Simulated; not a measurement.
# BeBrF (built on the sites of a database entry of BaBrF): a soft mode frozen in, part 2 of 3

Wanted: the energy along a soft mode of BeBrF (built on the sites of a database entry of BaBrF) and the structure at the end.

DFT PBEsol, scalar-relativistic, plane waves, PAW.

So far, highest frequency on the path or at a solved wavevector (cm⁻¹): step 2 (phonons on a q mesh) 638. Also lowest frequency on the path (cm⁻¹): step 2 -348.

The structure was built from a prototype and need not be the compound's stable phase.

### 4. The mode frozen in, largest atomic shift 0.45 Å

The atoms are moved along the unstable eigenvector, the largest shift by 0.45 Å, with the cell fixed.

input.yaml

```yaml
crystal:
  lattice:
    - [3.2443410384, 0.0, 0.0]
    - [0.0, 3.2443410384, 0.0]
    - [0.0, 0.0, 8.2784535916]
  atoms:
    - { symbol: Be, position: [0.6387030508, 0.0, 0.1226424927] }
    - { symbol: Be, position: [0.1387030508, 0.5, 0.8773575073] }
    - { symbol: Br, position: [0.4907548101, 0.0, 0.7050946705] }
    - { symbol: Br, position: [-0.0092451899, 0.5, 0.2949053295] }
    - { symbol: F, position: [-0.0269122425, 0.0, 0.0] }
    - { symbol: F, position: [0.4730877575, 0.5, 0.0] }
kpoints:
  mp_grid: { grid: [8, 8, 4] }
hamiltonian:
  xc: pbesol
scf:
  occupations: { method: gaussian, width: 0.02 }
output:
  forces: true
  stress: true
  eigenvalues: true
```

Command:

```
dft run input.yaml --threads 8 --pin off --max-ram 14336MiB --backend cpu --events-out ev --progress --plain --runs-dir out
```

Numbers of over 12 decimals in the logs are rounded to 6 here.

The log of the run:

```text
[...]
Crystal: 6 atoms, lattice volume = 87.137 Å³
Basis set: ecut = 420 eV, 1707 PW (Γ), exchange–correlation on 48×48×120 points (8 copies of the dense FFT grid, shifted against one another)
Bands: 22, of which v1, the nominal top of the filled ones, is band 16 counted from 1 (15 counted from 0)
Symmetry: 4 space group operations
[...]
k-points: 75 of 256 (time reversal used)
[...]
k-point 0: bands = [... 12 lower, 4.4841, 4.6219, 4.8174, 4.8583, 8.0549, 8.4918, 10.6873, 11.3333, ... 1 higher]
  k-point 1: bands = [... 12 lower, 4.4236, 4.6879, 4.7598, 4.8924, 8.2289, 8.5485, 10.6253, 11.1714, ... 1 higher]
  k-point 2: bands = [... 12 lower, 4.3846, 4.7246, 4.7324, 4.9104, 8.3529, 8.6665, 10.5945, 10.9505, ... 1 higher]
  k-point 74: bands = [... 12 lower, 1.8766, 1.8766, 3.8223, 3.8223, 6.9356, 6.9356, 11.6230, 11.6230, ... 1 higher]
[key lines of the parts left out:]
SCF converged after 7 iterations
Free energy (F): -7257.633467 eV
Fermi energy:    6.216632 eV
P = ⅓ Tr σ = 6.2448 GPa (62.448 kbar)
```

The job ended after 1.1 s (8 threads of AMD EPYC 9R14 (Zen 4), shared host; peak memory 0.5 GiB; 7.3 s of CPU time).

Numbers from this step:

| Property | Result |
| --- | --- |
| pressure | 6.245 GPa |
| gap on the k-mesh | 1.438 eV |
| energy from the undistorted cell | -77.84 meV/atom |

The energy, extrapolated to zero smearing, is -77.84 meV/atom against the undistorted cell.

The run ends at a pressure of 6.24 GPa, with forces up to 1.3 eV/Å.

### 5. Energy along the mode, all amplitudes (two of the runs are shown above)

An imaginary frequency means negative curvature, so the energy should fall and then rise again as anharmonic terms take over.

Numbers from this step:

```
depth at the lowest point sampled  : 77.84 meV/atom
largest atomic shift at that point : 0.45 Å
```

The energy from the parent by largest atomic shift:

| largest atomic shift (Å) | energy from the parent (meV/atom) |
| --- | --- |
| 0.000 | 0 |
| 0.040 | -1.19 |
| 0.080 | -4.71 |
| 0.140 | -13.9 |
| 0.220 | -31.9 |
| 0.320 | -57.7 |
| 0.450 | -77.8 |
| 0.600 | -38.9 |

Displacement at unit largest shift by atom:

| atom | x (Å) | y (Å) | z (Å) | size |
| --- | --- | --- | --- | --- |
| Be1 | 1.00 | 0.00 | 0.00 | 1.00 |
| Be2 | 1.00 | 0.00 | 0.00 | 1.00 |
| Br3 | -0.07 | 0.00 | 0.00 | 0.07 |
| Br4 | -0.07 | 0.00 | 0.00 | 0.07 |
| F5 | -0.19 | 0.00 | 0.00 | 0.19 |
| F6 | -0.19 | 0.00 | 0.00 | 0.19 |

The lowest of the steps tried is at 0.45 Å, 77.8 meV/atom below the parent; the bottom of the well need not coincide with a step.

### 6. Relaxing from the distorted cell

Starting from the lowest point found, all atoms and the cell are let go, so that strain and other modes of the same symmetry can join in.

input.yaml, as its differences from that of step 4:

```diff
@@ -17,3 +17,3 @@
 scf:
-  occupations: { method: gaussian, width: 0.02 }
+  occupations: { method: fixed }
 output:
@@ -22 +22,6 @@
   eigenvalues: true
+relax:
+  adjacent_minimum: "off"
+  f_tol: 0.002
+  max_steps: 120
+  cell: { stress_tol: 0.03 }
```

The log of the run:

```text
[...]
Crystal: 6 atoms, lattice volume = 87.137 Å³
Basis set: ecut = 420 eV, 1707 PW (Γ), exchange–correlation on 48×48×120 points (8 copies of the dense FFT grid, shifted against one another)
Bands: 22, of which v1, the nominal top of the filled ones, is band 16 counted from 1 (15 counted from 0)
Symmetry: 4 space group operations
[...]
k-points: 75 of 256 (time reversal used)
[...]
SCF iter   1: F=—  HF=-7257.676310 eV  |F-HF|=—  |Δ(HF+E_count)|=         —  Δρ=1.22e-2  dr2=1.67e-1  ethr=1.77e-3  ⟨swp⟩=6.5  Hψ=8436  notcnv=0  defer=300
[...]
SCF iter   7: F=-7257.633467 eV  HF=-7257.633467 eV  |F-HF|=7.60e-9  |Δ(HF+E_count)|=   1.70e-7  Δρ=2.64e-6  dr2=7.34e-9  ethr=3.13e-10  ⟨swp⟩=12.4  Hψ=10182  notcnv=0
SCF 1 converged in 7 iterations: F = -7257.633467 eV  dr2 = 7.34e-9
[...]
relax step   1: F+E_penalty+E_count = -7257.63346717 eV  Δ(F+E_penalty+E_count) = +0.000e0 eV  max|allowed force component| = 1.310e0 eV/Å  Δτ_max = 0.0000 Å  P = +6.245 GPa  Ω = 87.137 Å³  (7 SCF iters, dr2 threshold 1.00e-7 eV, accepted)
Crystal: 6 atoms, lattice volume = 92.914 Å³
Basis set: ecut = 420 eV, 1835 PW (Γ), exchange–correlation on 48×48×120 points (8 copies of the dense FFT grid, shifted against one another)
[...]
iter 1 solved again at ethr=4.04e-4 eV; its pass at ethr=3.10e-3 eV (dr2=1.29e-1 eV) is discarded
[...]
SCF iter   7: F=-7258.430037 eV  HF=-7258.430037 eV  |F-HF|=2.13e-9  |Δ(HF+E_count)|=   3.93e-7  Δρ=5.35e-6  dr2=4.05e-8  ethr=1.87e-9  ⟨swp⟩=12.4  Hψ=9782  notcnv=0
SCF 2 converged in 7 iterations: F = -7258.430037 eV  dr2 = 4.05e-8
[...]
relax step   2: F+E_penalty+E_count = -7258.43003714 eV  Δ(F+E_penalty+E_count) = -7.966e-1 eV  max|allowed force component| = 9.511e-1 eV/Å  Δτ_max = 0.1996 Å  P = +1.283 GPa  Ω = 92.914 Å³  energy of the carried Pulay correction = -9.780e-3 eV  (7 SCF iters, dr2 threshold 6.00e-7 eV, accepted)
Crystal: 6 atoms, lattice volume = 95.649 Å³
Basis set: ecut = 420 eV, 1847 PW (Γ), exchange–correlation on 48×48×120 points (8 copies of the dense FFT grid, shifted against one another)
[...]
SCF iter   7: F=-7259.068037 eV  HF=-7259.068037 eV  |F-HF|=5.22e-8  |Δ(HF+E_count)|=   4.46e-7  Δρ=7.95e-6  dr2=6.20e-8  ethr=1.87e-9  ⟨swp⟩=12.9  Hψ=10269  notcnv=0
SCF 3 converged in 7 iterations: F = -7259.068037 eV  dr2 = 6.20e-8
[...]
relax step   3: F+E_penalty+E_count = -7259.06803717 eV  Δ(F+E_penalty+E_count) = -6.380e-1 eV  max|allowed force component| = 5.735e-1 eV/Å  Δτ_max = 0.1951 Å  P = +2.867 GPa  Ω = 95.649 Å³  energy of the carried Pulay correction = -1.419e-2 eV  (7 SCF iters, dr2 threshold 6.00e-7 eV, accepted)
[... from here on, the SCF cycles and remarks between the steps are left out ...]
relax step   4: F+E_penalty+E_count = -7259.33910975 eV  Δ(F+E_penalty+E_count) = -2.711e-1 eV  max|allowed force component| = 3.288e-1 eV/Å  Δτ_max = 0.1174 Å  P = +0.784 GPa  Ω = 98.647 Å³  energy of the carried Pulay correction = -1.889e-2 eV  (6 SCF iters, dr2 threshold 6.00e-7 eV, accepted)
relax step   5: F+E_penalty+E_count = -7259.40494515 eV  Δ(F+E_penalty+E_count) = -6.584e-2 eV  max|allowed force component| = 2.188e-1 eV/Å  Δτ_max = 0.1014 Å  P = -0.130 GPa  Ω = 97.993 Å³  energy of the carried Pulay correction = -1.788e-2 eV  (6 SCF iters, dr2 threshold 6.00e-7 eV, accepted)
relax step   6: F+E_penalty+E_count = -7259.41144661 eV  Δ(F+E_penalty+E_count) = -6.501e-3 eV  max|allowed force component| = 2.350e-1 eV/Å  Δτ_max = 0.0305 Å  P = -0.478 GPa  Ω = 99.556 Å³  energy of the carried Pulay correction = -2.028e-2 eV  (6 SCF iters, dr2 threshold 6.00e-7 eV, accepted)
relax step   7: F+E_penalty+E_count = -7259.42002865 eV  Δ(F+E_penalty+E_count) = -8.582e-3 eV  max|allowed force component| = 2.511e-1 eV/Å  Δτ_max = 0.0599 Å  P = -0.753 GPa  Ω = 101.166 Å³  energy of the carried Pulay correction = -2.271e-2 eV  (6 SCF iters, dr2 threshold 6.00e-7 eV, accepted)
relax step   8: F+E_penalty+E_count = -7259.42308760 eV  Δ(F+E_penalty+E_count) = -3.059e-3 eV  max|allowed force component| = 1.873e-1 eV/Å  Δτ_max = 0.0172 Å  P = +0.764 GPa  Ω = 100.674 Å³  energy of the carried Pulay correction = -2.197e-2 eV  (6 SCF iters, dr2 threshold 6.00e-7 eV, accepted)
relax step   9: F+E_penalty+E_count = -7259.42853702 eV  Δ(F+E_penalty+E_count) = -5.449e-3 eV  max|allowed force component| = 3.696e-2 eV/Å  Δτ_max = 0.0351 Å  P = -0.085 GPa  Ω = 101.166 Å³  energy of the carried Pulay correction = -2.271e-2 eV  (5 SCF iters, dr2 threshold 6.00e-7 eV, accepted)
relax step  10: F+E_penalty+E_count = -7259.43147360 eV  Δ(F+E_penalty+E_count) = -2.937e-3 eV  max|allowed force component| = 1.395e-1 eV/Å  Δτ_max = 0.0455 Å  P = -0.469 GPa  Ω = 101.586 Å³  energy of the carried Pulay correction = -2.334e-2 eV  (7 SCF iters, dr2 threshold 8.54e-8 eV, accepted)
relax step  11: F+E_penalty+E_count = -7259.43808089 eV  Δ(F+E_penalty+E_count) = -6.607e-3 eV  max|allowed force component| = 2.141e-1 eV/Å  Δτ_max = 0.0516 Å  P = -0.731 GPa  Ω = 102.052 Å³  energy of the carried Pulay correction = -2.404e-2 eV  (6 SCF iters, dr2 threshold 6.00e-7 eV, accepted)
relax step  12: F+E_penalty+E_count = -7259.45395554 eV  Δ(F+E_penalty+E_count) = -1.587e-2 eV  max|allowed force component| = 3.426e-1 eV/Å  Δτ_max = 0.0769 Å  P = -1.279 GPa  Ω = 102.755 Å³  energy of the carried Pulay correction = -2.508e-2 eV  (6 SCF iters, dr2 threshold 6.00e-7 eV, accepted)
relax step  13: F+E_penalty+E_count = -7259.48843233 eV  Δ(F+E_penalty+E_count) = -3.448e-2 eV  max|allowed force component| = 4.955e-1 eV/Å  Δτ_max = 0.1018 Å  P = -2.032 GPa  Ω = 103.692 Å³  energy of the carried Pulay correction = -2.645e-2 eV  (6 SCF iters, dr2 threshold 6.00e-7 eV, accepted)
relax step  14: F+E_penalty+E_count = -7259.54844025 eV  Δ(F+E_penalty+E_count) = -6.001e-2 eV  max|allowed force component| = 5.835e-1 eV/Å  Δτ_max = 0.1110 Å  P = -2.571 GPa  Ω = 104.591 Å³  energy of the carried Pulay correction = -2.776e-2 eV  (6 SCF iters, dr2 threshold 6.00e-7 eV, accepted)
relax step  15: F+E_penalty+E_count = -7259.62750796 eV  Δ(F+E_penalty+E_count) = -7.907e-2 eV  max|allowed force component| = 6.015e-1 eV/Å  Δτ_max = 0.1131 Å  P = -2.805 GPa  Ω = 105.147 Å³  energy of the carried Pulay correction = -2.856e-2 eV  (6 SCF iters, dr2 threshold 6.00e-7 eV, accepted)
[...]
relax step  21: F+E_penalty+E_count = -7259.90208970 eV  Δ(F+E_penalty+E_count) = +3.048e-3 eV  max|allowed force component| = 3.526e-1 eV/Å  Δτ_max = 0.0656 Å  P = -2.791 GPa  Ω = 93.736 Å³  energy of the carried Pulay correction = -1.112e-2 eV  (7 SCF iters, dr2 threshold 6.00e-7 eV, accepted)
relax step  22: F+E_penalty+E_count = -7260.03538149 eV  Δ(F+E_penalty+E_count) = -1.333e-1 eV  max|allowed force component| = 1.109e-1 eV/Å  Δτ_max = 0.1148 Å  P = +0.695 GPa  Ω = 91.572 Å³  energy of the carried Pulay correction = -7.564e-3 eV  (6 SCF iters, dr2 threshold 6.00e-7 eV, accepted)
relax step  23: F+E_penalty+E_count = -7260.04855227 eV  Δ(F+E_penalty+E_count) = -1.317e-2 eV  max|allowed force component| = 5.534e-2 eV/Å  Δτ_max = 0.0610 Å  P = -0.006 GPa  Ω = 92.533 Å³  energy of the carried Pulay correction = -9.153e-3 eV  (6 SCF iters, dr2 threshold 6.00e-7 eV, accepted)
relax step  24: F+E_penalty+E_count = -7260.05071716 eV  Δ(F+E_penalty+E_count) = -2.165e-3 eV  max|allowed force component| = 5.322e-2 eV/Å  Δτ_max = 0.0256 Å  P = +0.031 GPa  Ω = 91.942 Å³  energy of the carried Pulay correction = -8.179e-3 eV  (6 SCF iters, dr2 threshold 3.75e-7 eV, accepted)
relax step  25: F+E_penalty+E_count = -7260.05139387 eV  Δ(F+E_penalty+E_count) = -6.767e-4 eV  max|allowed force component| = 3.591e-3 eV/Å  Δτ_max = 0.0046 Å  P = +0.018 GPa  Ω = 91.975 Å³  energy of the carried Pulay correction = -8.233e-3 eV  (5 SCF iters, dr2 threshold 1.77e-7 eV, accepted)
relax step  26: F+E_penalty+E_count = -7260.05128478 eV  Δ(F+E_penalty+E_count) = +1.091e-4 eV  max|allowed force component| = 4.420e-4 eV/Å  Δτ_max = 0.0006 Å  P = +0.004 GPa  Ω = 92.040 Å³  energy of the carried Pulay correction = -8.341e-3 eV  (5 SCF iters, dr2 threshold 4.28e-9 eV, rejected (line search))
relax step  27: F+E_penalty+E_count = -7260.05134486 eV  Δ(F+E_penalty+E_count) = +4.901e-5 eV  max|allowed force component| = 1.487e-4 eV/Å  Δτ_max = 0.0005 Å  P = -0.001 GPa  Ω = 92.010 Å³  energy of the carried Pulay correction = -8.290e-3 eV  (6 SCF iters, accepted)
relax step  28: F+E_penalty+E_count = -7260.08103996 eV  Δ(F+E_penalty+E_count) = -2.970e-2 eV  max|allowed force component| = 1.897e-4 eV/Å  Δτ_max = 0.0000 Å  P = +0.528 GPa  Ω = 92.010 Å³  stress off target by 9.47e-1 GPa  SCF on the basis re-selected at this cell (its energy is not comparable with the rows above)  (7 SCF iters)
relax step  29: F+E_penalty+E_count = -7260.08285356 eV  Δ(F+E_penalty+E_count) = -1.814e-3 eV  max|allowed force component| = 5.442e-3 eV/Å  Δτ_max = 0.0191 Å  P = +0.176 GPa  Ω = 93.789 Å³  energy of the carried Pulay correction = -3.844e-3 eV  (6 SCF iters, dr2 threshold 6.00e-7 eV, accepted)
relax step  30: F+E_penalty+E_count = -7260.08129200 eV  Δ(F+E_penalty+E_count) = +1.562e-3 eV  max|allowed force component| = 2.425e-3 eV/Å  Δτ_max = 0.0169 Å  P = +0.043 GPa  Ω = 94.784 Å³  energy of the carried Pulay correction = -6.222e-3 eV  (6 SCF iters, dr2 threshold 1.41e-7 eV, accepted)
relax step  31: F+E_penalty+E_count = -7260.08095300 eV  Δ(F+E_penalty+E_count) = +3.390e-4 eV  max|allowed force component| = 9.632e-4 eV/Å  Δτ_max = 0.0016 Å  P = -0.008 GPa  Ω = 94.929 Å³  energy of the carried Pulay correction = -6.578e-3 eV  (5 SCF iters, dr2 threshold 1.02e-8 eV, accepted)
relax step  32: F+E_penalty+E_count = -7260.08856336 eV  Δ(F+E_penalty+E_count) = -7.610e-3 eV  max|allowed force component| = 9.954e-4 eV/Å  Δτ_max = 0.0000 Å  P = +0.037 GPa  Ω = 94.929 Å³  stress off target by 1.38e-1 GPa  SCF on the basis re-selected at this cell (its energy is not comparable with the rows above)  (6 SCF iters)
relax step  33: F+E_penalty+E_count = -7260.08760246 eV  Δ(F+E_penalty+E_count) = +9.609e-4 eV  max|allowed force component| = 8.325e-3 eV/Å  Δτ_max = 0.0136 Å  P = +0.017 GPa  Ω = 95.592 Å³  energy of the carried Pulay correction = -1.310e-3 eV  (7 SCF iters, dr2 threshold 4.74e-8 eV, accepted)
relax step  34: F+E_penalty+E_count = -7260.08739683 eV  Δ(F+E_penalty+E_count) = +2.056e-4 eV  max|allowed force component| = 2.161e-3 eV/Å  Δτ_max = 0.0027 Å  P = +0.001 GPa  Ω = 95.708 Å³  energy of the carried Pulay correction = -1.534e-3 eV  (6 SCF iters, dr2 threshold 4.33e-9 eV, accepted)
relax step  35: F+E_penalty+E_count = -7260.08742098 eV  Δ(F+E_penalty+E_count) = -2.414e-5 eV  max|allowed force component| = 3.086e-4 eV/Å  Δτ_max = 0.0006 Å  P = +0.001 GPa  Ω = 95.696 Å³  energy of the carried Pulay correction = -1.511e-3 eV  (5 SCF iters, dr2 threshold 2.92e-10 eV, accepted)
relax step  36: F+E_penalty+E_count = -7260.08903114 eV  Δ(F+E_penalty+E_count) = -1.610e-3 eV  max|allowed force component| = 3.087e-4 eV/Å  Δτ_max = 0.0000 Å  P = +0.010 GPa  Ω = 95.696 Å³  stress off target by 3.98e-2 GPa  SCF on the basis re-selected at this cell (its energy is not comparable with the rows above)  (5 SCF iters)
relax step  37: F+E_penalty+E_count = -7260.08866479 eV  Δ(F+E_penalty+E_count) = +3.663e-4 eV  max|allowed force component| = 3.277e-4 eV/Å  Δτ_max = 0.0038 Å  P = +0.002 GPa  Ω = 95.906 Å³  energy of the carried Pulay correction = -3.992e-4 eV  (6 SCF iters, dr2 threshold 3.97e-9 eV, accepted)
[...]
SCF iter   5: F=-7260.089072 eV  HF=-7260.089072 eV  |F-HF|=2.73e-12  |Δ(HF+E_count)|=  9.09e-12  Δρ=9.46e-8  dr2=6.17e-12  ethr=1.00e-12  ⟨swp⟩=13.6  Hψ=11270  notcnv=0
SCF 38 converged in 5 iterations: F = -7260.089072 eV  dr2 = 6.17e-12
relax step  38: F+E_penalty+E_count = -7260.08907246 eV  Δ(F+E_penalty+E_count) = -4.077e-4 eV  max|allowed force component| = 3.277e-4 eV/Å  Δτ_max = 0.0000 Å  P = +0.004 GPa  Ω = 95.906 Å³  stress off target by 1.46e-2 GPa  SCF on the basis re-selected at this cell (its energy is not comparable with the rows above)  (5 SCF iters)
[...]
SCF converged after 5 iterations
Free energy (F): -7260.089072 eV
[...]
Internal energy: -7260.089072 eV  (E = F + TS)
E sigma→0 (E₀):  -7260.089072 eV
Fermi energy:    4.932483 eV
[...]
--- Forces (eV/Å), atoms counted from 1 ---
  atom   1  Be     0.00032790     0.00000000    -0.00000144
  atom   2  Be     0.00032790    -0.00000000     0.00000144
  atom   3  Br    -0.00005683     0.00000000     0.00007625
  atom   4  Br    -0.00005683    -0.00000000    -0.00007625
  atom   5  F     -0.00027056     0.00000000    -0.00010698
  atom   6  F     -0.00027056    -0.00000000     0.00010698
  max |Σ_I F_I| component: 1.03e-6 eV/Å
--- Stress (GPa, compression-positive) ---
        0.000255      -0.000000       0.000000
       -0.000000      -0.002221       0.000000
        0.000000       0.000000       0.014553
  P = ⅓ Tr σ = 0.0042 GPa (0.042 kbar)
--- Band table (eV; the first three rows and the last of 75) ---
  k-point 0: bands = [... 12 lower, 1.8743, 2.0010, 4.5122, 4.6220, 7.4830, 8.2715, 8.5637, 10.7068, ... 2 higher]
  k-point 1: bands = [... 12 lower, 1.8837, 1.9932, 4.5098, 4.6245, 7.7356, 8.3680, 8.5212, 10.2020, ... 2 higher]
  k-point 2: bands = [... 12 lower, 1.8947, 1.9839, 4.5076, 4.6270, 8.0234, 8.3866, 8.7076, 9.5400, ... 2 higher]
  k-point 74: bands = [... 12 lower, 0.7685, 0.7685, 1.5551, 1.5551, 9.1523, 9.1523, 11.1044, 11.1044, ... 2 higher]
--- Relaxed structure (34 steps of the walk, 33 accepted, 4 SCFs on fresh bases) ---
  F+E_penalty+E_count = -7260.08907246 eV   max|allowed force component| = 3.277e-4 eV/Å   (the final SCF, on the basis selected at the relaxed cell)
  cell:  # Å, volume = 95.9063 Å³
    - [3.083872, 0, -5.1638907352136176e-18]
    - [0, 3.484407, 0]
    - [-1.3176490787368452e-17, 0, 8.925282]
  atoms:
    - { symbol: Be, position: [0.700816, 0, 0.163342] }
    - { symbol: Be, position: [0.200816, 0.5, 0.836658] }
    - { symbol: Br, position: [0.200868, 0, 0.688207] }
    - { symbol: Br, position: [-0.299132, 0.5, 0.311793] }
    - { symbol: F, position: [0.200862, 0, 0.089470] }
    - { symbol: F, position: [0.700862, 0.5, -0.089470] }
```

It took 44 s on 8 threads; peak memory 0.59 GiB.

The steps of the relaxation (22 of 38):

| step | energy less that of the first step (eV) | largest force component (eV/Å) | pressure (GPa) | volume (Å³) |
| --- | --- | --- | --- | --- |
| 1 | 0.0000 | 1.3102 | 6.24 | 87.14 |
| 3 | -1.4346 | 0.5735 | 2.87 | 95.65 |
| 5 | -1.7715 | 0.2188 | -0.13 | 97.99 |
| 6 | -1.7780 | 0.2350 | -0.48 | 99.56 |
| 8 | -1.7896 | 0.1873 | 0.76 | 100.67 |
| 10 | -1.7980 | 0.1395 | -0.47 | 101.59 |
| 12 | -1.8205 | 0.3426 | -1.28 | 102.76 |
| 13 | -1.8550 | 0.4955 | -2.03 | 103.69 |
| 15 | -1.9940 | 0.6015 | -2.81 | 105.15 |
| 17 | -2.1828 | 0.3113 | 0.26 | 101.95 |
| 19 | -2.2529 | 0.6477 | 2.70 | 90.59 |
| 20 | -2.2717 | 0.9025 | 1.63 | 88.51 |
| 22 | -2.4019 | 0.1109 | 0.70 | 91.57 |
| 24 | -2.4173 | 0.0532 | 0.03 | 91.94 |
| 26 | -2.4178 | 0.0004 | 0.00 | 92.04 |
| 27 | -2.4179 | 0.0001 | 0.00 | 92.01 |
| 29 | -2.4494 | 0.0054 | 0.18 | 93.79 |
| 31 | -2.4475 | 0.0010 | -0.01 | 94.93 |
| 33 | -2.4541 | 0.0083 | 0.02 | 95.59 |
| 34 | -2.4539 | 0.0022 | 0.00 | 95.71 |
| 36* | -2.4556 | 0.0003 | 0.01 | 95.70 |
| 38* | -2.4556 | 0.0003 | 0.00 | 95.91 |

Relaxation steps marked * repeat the geometry before them on a plane-wave basis chosen anew for their cell, so energy and pressure can jump there. Other such steps can lie between the rows shown. Relaxation step 26 was tried and not accepted.

Forces are held to the 4 operations that the run works with; a distortion that breaks them can't arise in this run.

| cell as run | before | after | change |
| --- | --- | --- | --- |
| a (Å) | 3.244 | 3.084 | -4.9 % |
| b (Å) | 3.244 | 3.484 | +7.4 % |
| c (Å) | 8.278 | 8.925 | +7.8 % |
| volume (Å³/atom) | 14.52 | 15.98 | +10.1 % |

The atoms that moved most (Å, as changes of fractional coordinates times the final cell):

| atom | dx | dy | dz | length |
| --- | --- | --- | --- | --- |
| F6 | 0.702 | 0.000 | -0.799 | 1.064 |
| F5 | 0.702 | 0.000 | 0.799 | 1.064 |
| Br4 | -0.894 | 0.000 | 0.151 | 0.907 |
| Br3 | -0.894 | 0.000 | -0.151 | 0.907 |
| Be1 | 0.192 | 0.000 | 0.363 | 0.411 |
| Be2 | 0.192 | 0.000 | -0.363 | 0.411 |

Final coordinates:

```xyz
6
Lattice="3.0839 0.0000 0.0000 0.0000 3.4844 0.0000 0.0000 0.0000 8.9253" Properties=species:S:1:pos:R:3 pbc="T T T"
Be    2.1612    0.0000    1.4579
Be    0.6193    1.7422    7.4674
Br    0.6195    0.0000    6.1424
Br   -0.9225    1.7422    2.7828
F     0.6194    0.0000    0.7985
F     2.1614    1.7422   -0.7985
```

This step gave:

```
pressure          : 0.004196 GPa
gap on the k-mesh : 2.550 eV
volume per atom   : 15.98 Å³
```

The distorted start has space group Pmn2_1; the relaxation ends in Pmmn.

(Continued in part 3 of 3.)

[Logs are printed without paths, hosts, clocks, repeated set-up lines and the standing remarks that a program may print on its own settings, such as how far it seeks lower states.]

[Hosts, paths, dates, database ids (printed as entryN), source tags and the programs' standing remarks are cut or masked in the printed files.]
